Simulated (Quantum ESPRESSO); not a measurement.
# Lithium (Im-3m): from the cell to the phonon bands

How does Lithium (Im-3m) vibrate, and is this structure a minimum?

Method: DFT PBE, scalar-relativistic, plane waves, PseudoDojo norm-conserving pseudopotentials, in Quantum ESPRESSO 7.5.

## (1) The structure

It takes space group Im-3m (No. 229, cubic). The conventional cell has a = 3.509 Å, b = 3.509 Å, c = 3.509 Å, α = 90.00°, β = 90.00°, γ = 90.00°. Li has 8 Li at 3.04 Å nearest.

## (2) A first look

A cheap run with smearing and empty bands tells whether the crystal has a gap, which decides between fixed occupations and smearing later on.

File probe.in:

```
&control
   calculation = 'scf'
   prefix = 'x'
   outdir = './tmp'
   pseudo_dir = './pseudo'
   tprnfor = .true.
   tstress = .true.
   verbosity = 'high'
/
&system
   ibrav = 0
   nat = 1
   ntyp = 1
   ecutwfc = 81.0
   occupations = 'smearing'
   smearing = 'gaussian'
   degauss = 0.01
/
&electrons
   conv_thr = 1.0d-07
   mixing_beta = 0.7
   electron_maxstep = 100
/
ATOMIC_SPECIES
 Li      6.9400  Li.upf
CELL_PARAMETERS angstrom
     1.754650000    1.754650000    1.754650000
    -1.754650000    1.754650000    1.754650000
    -1.754650000   -1.754650000    1.754650000
ATOMIC_POSITIONS crystal
 Li     0.000000000   0.000000000   0.000000000
K_POINTS automatic
 8 8 8 0 0 0
```

The run is started by

```sh
$ OMP_NUM_THREADS=1 mpirun -n 4 pw.x -nk 4 -in probe.in > probe.out
```

Output:

```text
[banners, grids, parts of the stress and lines that vanish by symmetry left out]
Program PWSCF v.7.5
     Message from routine setup:
     using ibrav=0 with symmetry is DISCOURAGED, use correct ibrav instead
[...]
kinetic-energy cutoff     =      81.0000  Ry
     charge density cutoff     =     324.0000  Ry
     scf convergence threshold =      1.0E-07
[...]
Exchange-correlation= PBE
                           (   1   4   3   4   0   0   0)
[...]
48 Sym. Ops., with inversion, found
[...]
(     0          1          0      )
                  (     0          0          1      )
[...]
( -0.0000000  1.0000000 -0.0000000 )
                  ( -0.0000000 -0.0000000  1.0000000 )
[...]
(     1         -1          1      )
                  (     1          0          0      )
[...]
(  1.0000000  0.0000000 -0.0000000 )
                  ( -0.0000000 -1.0000000 -0.0000000 )
[...]
(     1          0          0      )
                  (     0          0         -1      )
[...]
( -1.0000000 -0.0000000 -0.0000000 )
                  (  0.0000000  1.0000000 -0.0000000 )
[...]
number of k points=    29  Gaussian smearing, width (Ry)=  0.0100
[...]
End of self-consistent calculation
[...]
the Fermi energy is     0.7889 ev
!    total energy              =     -14.40764183 Ry
[...]
convergence has been achieved in   4 iterations
[...]
atom    1 type  1   force =     0.00000000    0.00000000    0.00000000
[...]
Total force =     0.000000     Total SCF correction =     0.000000
[...]
total   stress  (Ry/bohr**3)                   (kbar)     P=       -7.54
[...]
XML data file, charge density, pseudopotentials, collected wavefunctions

   JOB DONE.
```

Elapsed: 1.4 s, on 4 MPI ranks of Arm Neoverse V2, shared host; 5.3 s of CPU time.

This step gave:

| Quantity | Value |
| --- | --- |
| volume per atom | 21.61 Å³ |
| pressure | -0.754 GPa |
| gap on the k-mesh | 0 eV |

No gap opens on this mesh, so smearing is kept; the start stands at -0.75 GPa.

## (3) Relaxing the cell and atoms

The relaxation runs at a cutoff a fifth above that of the response, since stress converges more slowly with the basis than frequencies do. Forces and stress are brought to rest with tight thresholds.

File relax.in:

```
&control
   calculation = 'vc-relax'
   prefix = 'x'
   outdir = './tmp'
   pseudo_dir = './pseudo'
   tprnfor = .true.
   tstress = .true.
   forc_conv_thr = 2.0d-05
   etot_conv_thr = 1.0d-07
   nstep = 40
/
&system
   ibrav = 0
   nat = 1
   ntyp = 1
   ecutwfc = 97
   occupations = 'smearing'
   smearing = 'mv'
   degauss = 0.02
/
&electrons
   conv_thr = 1.0d-11
   mixing_beta = 0.7
   electron_maxstep = 100
/
&ions
/
&cell
   press_conv_thr = 0.2
/
ATOMIC_SPECIES
 Li      6.9400  Li.upf
CELL_PARAMETERS angstrom
     1.754650000    1.754650000    1.754650000
    -1.754650000    1.754650000    1.754650000
    -1.754650000   -1.754650000    1.754650000
ATOMIC_POSITIONS crystal
 Li     0.000000000   0.000000000   0.000000000
K_POINTS automatic
 14 14 14 0 0 0
```

The run is started by

```sh
$ OMP_NUM_THREADS=1 mpirun -n 4 pw.x -nk 4 -in relax.in > relax.out
```

Output:

```text
[banners, grids, parts of the stress and lines that vanish by symmetry left out]
[banner, memory and clock lines left out]
Program PWSCF v.7.5

[...]
kinetic-energy cutoff     =      97.0000  Ry
     charge density cutoff     =     388.0000  Ry
     scf convergence threshold =      1.0E-11
[...]
energy convergence thresh.=      1.0E-07
     force convergence thresh. =      2.0E-05
     press convergence thresh. =      2.0E-01
     Exchange-correlation= PBE
                           (   1   4   3   4   0   0   0)
[...]
48 Sym. Ops., with inversion, found
[...]
number of k points=   104  Marzari-Vanderbilt smearing, width (Ry)=  0.0200
[...]
End of self-consistent calculation
[...]
the Fermi energy is     0.7444 ev
!    total energy              =     -14.40814561 Ry
[...]
convergence has been achieved in   5 iterations
[...]
atom    1 type  1   force =     0.00000000    0.00000000    0.00000000
     Total force =     0.000000     Total SCF correction =     0.000000
[...]
total   stress  (Ry/bohr**3)                   (kbar)     P=       -7.84
[...]
number of bfgs steps    =   0
[...]
CELL_PARAMETERS (angstrom)
[...]
ATOMIC_POSITIONS (crystal)
Li               0.0000000000        0.0000000000        0.0000000000
[...]
New effective cutoffs (rho, wfc):  388.83   97.25
[...]
End of self-consistent calculation
[...]
the Fermi energy is     0.7563 ev
!    total energy              =     -14.40817578 Ry
[...]
convergence has been achieved in   3 iterations
[...]
atom    1 type  1   force =     0.00000000    0.00000000    0.00000000
     Total force =     0.000000     Total SCF correction =     0.000000
[...]
total   stress  (Ry/bohr**3)                   (kbar)     P=       -7.39
[...]
number of bfgs steps    =   1
[...]
WARNING: bfgs curvature condition failed, Theta= 0.851
[...]
CELL_PARAMETERS (angstrom)
[...]
ATOMIC_POSITIONS (crystal)
Li               0.0000000000        0.0000000000        0.0000000000
[...]
New effective cutoffs (rho, wfc):  390.40   97.64
[...]
End of self-consistent calculation
[...]
the Fermi energy is     0.7742 ev
!    total energy              =     -14.40821751 Ry
[...]
convergence has been achieved in   4 iterations
[...]
atom    1 type  1   force =     0.00000000    0.00000000    0.00000000
     Total force =     0.000000     Total SCF correction =     0.000000
[...]
total   stress  (Ry/bohr**3)                   (kbar)     P=       -6.70
[...]
number of bfgs steps    =   2
[...]
CELL_PARAMETERS (angstrom)
[...]
ATOMIC_POSITIONS (crystal)
Li               0.0000000000        0.0000000000        0.0000000000
[...]
New effective cutoffs (rho, wfc):  392.76   98.24
[...]
End of self-consistent calculation
[...]
the Fermi energy is     0.8013 ev
!    total energy              =     -14.40827204 Ry
[...]
convergence has been achieved in   4 iterations
[...]
atom    1 type  1   force =     0.00000000    0.00000000    0.00000000
     Total force =     0.000000     Total SCF correction =     0.000000
[...]
convergence has been achieved in   4 iterations
[...]
atom    1 type  1   force =     0.00000000    0.00000000    0.00000000
     Total force =     0.000000     Total SCF correction =     0.000000
[...]
total   stress  (Ry/bohr**3)                   (kbar)     P=       -3.97
[...]
number of bfgs steps    =   4
[...]
CELL_PARAMETERS (angstrom)
[...]
ATOMIC_POSITIONS (crystal)
Li               0.0000000000        0.0000000000        0.0000000000
[...]
New effective cutoffs (rho, wfc):  401.80  100.50
[...]
the Fermi energy is     0.9059 ev
!    total energy              =     -14.40838697 Ry
[...]
convergence has been achieved in   4 iterations
[...]
atom    1 type  1   force =     0.00000000    0.00000000    0.00000000
     Total force =     0.000000     Total SCF correction =     0.000000
[...]
total   stress  (Ry/bohr**3)                   (kbar)     P=       -1.29
[...]
number of bfgs steps    =   5
[...]
CELL_PARAMETERS (angstrom)
[...]
ATOMIC_POSITIONS (crystal)
Li               0.0000000000        0.0000000000        0.0000000000
[...]
New effective cutoffs (rho, wfc):  404.43  101.16
[...]
the Fermi energy is     0.9365 ev
!    total energy              =     -14.40839272 Ry
[...]
convergence has been achieved in   4 iterations
[...]
atom    1 type  1   force =     0.00000000    0.00000000    0.00000000
     Total force =     0.000000     Total SCF correction =     0.000000
[...]
total   stress  (Ry/bohr**3)                   (kbar)     P=        0.05
[...]
number of bfgs steps    =   6
[...]
CELL_PARAMETERS (angstrom)
[...]
ATOMIC_POSITIONS (crystal)
Li               0.0000000000        0.0000000000        0.0000000000
[...]
New effective cutoffs (rho, wfc):  404.34  101.13
[...]
End of self-consistent calculation
[...]
the Fermi energy is     0.9354 ev
!    total energy              =     -14.40839273 Ry
[...]
convergence has been achieved in   3 iterations
[...]
atom    1 type  1   force =     0.00000000    0.00000000    0.00000000
     Total force =     0.000000     Total SCF correction =     0.000000
[...]
total   stress  (Ry/bohr**3)                   (kbar)     P=       -0.00
[...]
bfgs converged in   8 scf cycles and   7 bfgs steps
[...]
End of BFGS Geometry Optimization
     Final enthalpy           =     -14.4083927299 Ry
     File ./tmp/x.bfgs deleted, as requested
[...]
CELL_PARAMETERS (angstrom)
[...]
ATOMIC_POSITIONS (crystal)
Li               0.0000000000        0.0000000000        0.0000000000
[...]
Final scf calculation at the relaxed structure.
[...]
kinetic-energy cutoff     =      97.0000  Ry
     charge density cutoff     =     388.0000  Ry
     scf convergence threshold =      1.0E-13
[...]
press convergence thresh. =      2.0E-01
     Exchange-correlation= PBE
                           (   1   4   3   4   0   0   0)
[...]
48 Sym. Ops., with inversion, found
[...]
number of k points=   104  Marzari-Vanderbilt smearing, width (Ry)=  0.0200
[...]
c_bands:  1 eigenvalues not converged
     c_bands:  1 eigenvalues not converged
     c_bands:  1 eigenvalues not converged
     c_bands:  1 eigenvalues not converged
     c_bands:  1 eigenvalues not converged
     c_bands:  1 eigenvalues not converged
     c_bands:  1 eigenvalues not converged
[...]
End of self-consistent calculation
[...]
the Fermi energy is     0.9354 ev
!    total energy              =     -14.40839187 Ry
[...]
convergence has been achieved in   7 iterations
[...]
atom    1 type  1   force =     0.00000000    0.00000000    0.00000000
     Total force =     0.000000     Total SCF correction =     0.000000
[...]
total   stress  (Ry/bohr**3)                   (kbar)     P=       -0.01
[...]
XML data file, charge density, pseudopotentials, collected wavefunctions
```

It took 21 s on 4 MPI ranks.

Relaxation path:

```
step  energy less that of the first step (eV)  largest force (eV/Å)  pressure (GPa)  volume (Å³)
   1                                   0.0000                0.0000           -0.78        21.61
   2                                  -0.0004                0.0000           -0.74        21.52
   3                                  -0.0010                0.0000           -0.67        21.39
   4                                  -0.0017                0.0000           -0.56        21.20
   5                                  -0.0026                0.0000           -0.40        20.91
   6                                  -0.0033                0.0000           -0.13        20.49
   7                                  -0.0034                0.0000            0.01        20.29
   8                                  -0.0034                0.0000            0.00        20.30
   9                                  -0.0034                0.0000            0.00        20.30
```

```
conventional cell, symmetrised  before  after  change
                         a (Å)   3.509  3.437  -2.1 %
                         b (Å)   3.509  3.437  -2.1 %
                         c (Å)   3.509  3.437  -2.1 %
              volume (Å³/atom)   21.61  20.30  -6.1 %
```

The relaxed structure:

```
CELL_PARAMETERS angstrom
1.71838 1.71838 1.71838
-1.71838 1.71838 1.71838
-1.71838 -1.71838 1.71838
ATOMIC_POSITIONS crystal
Li 0.00000 0.00000 0.00000
```

The last row of the table of steps is pw.x's closing run on a basis chosen anew for the final cell, so its energy can jump.

Read from the output:

```
volume per atom : 20.30 Å³
pressure        : -0.001 GPa
```

The volume changes by -6.1 % from the cell with which this run began.

## (4) Ground state

The response is built on this ground state, so it is converged far tighter than an energy would need. Smearing stays on, as the first look found no gap above 0.3 eV.

File scf.in:

```
&control
   calculation = 'scf'
   prefix = 'x'
   outdir = './tmp'
   pseudo_dir = './pseudo'
   tprnfor = .true.
   tstress = .true.
/
&system
   ibrav = 0
   nat = 1
   ntyp = 1
   ecutwfc = 81.0
   occupations = 'smearing'
   smearing = 'mv'
   degauss = 0.02
/
&electrons
   conv_thr = 1.0d-12
   mixing_beta = 0.7
   electron_maxstep = 100
/
ATOMIC_SPECIES
 Li      6.9400  Li.upf
CELL_PARAMETERS angstrom
     1.718377118    1.718377118    1.718377118
    -1.718377118    1.718377118    1.718377118
    -1.718377118   -1.718377118    1.718377118
ATOMIC_POSITIONS crystal
 Li     0.000000000   0.000000000   0.000000000
K_POINTS automatic
 16 16 16 0 0 0
```

The run is started by

```sh
$ OMP_NUM_THREADS=1 mpirun -n 4 pw.x -nk 4 -in scf.in > scf.out
```

Output:

```text
[banners, grids, parts of the stress and lines that vanish by symmetry left out]
[banner, memory and clock lines left out]
Program PWSCF v.7.5

[...]
kinetic-energy cutoff     =      81.0000  Ry
     charge density cutoff     =     324.0000  Ry
     scf convergence threshold =      1.0E-12
[...]
Exchange-correlation= PBE
                           (   1   4   3   4   0   0   0)
[...]
48 Sym. Ops., with inversion, found
[...]
number of k points=   145  Marzari-Vanderbilt smearing, width (Ry)=  0.0200
[...]
End of self-consistent calculation
[...]
the Fermi energy is     0.9408 ev
!    total energy              =     -14.40845957 Ry
[...]
convergence has been achieved in   6 iterations
[...]
atom    1 type  1   force =     0.00000000    0.00000000    0.00000000
     Total force =     0.000000     Total SCF correction =     0.000000
[...]
total   stress  (Ry/bohr**3)                   (kbar)     P=       -0.14
[...]
XML data file, charge density, pseudopotentials, collected wavefunctions
```

Wall time 4.5 s (4 MPI ranks).

This step gave:

```yaml
pressure: -0.01400 GPa
```

The cell stands at -0.014 GPa, close enough for phonons.

(Part 1 of 3 ends here.)

[Host names and launcher messages were left out of these logs when they were recorded.]

[Logs are printed without paths, hosts, clocks, repeated set-up lines and the standing remarks that a program may print on its own settings, such as how far it seeks lower states.]

[Hosts, paths, dates, database ids (printed as entryN), source tags and the programs' standing remarks are cut or masked in the printed files.]
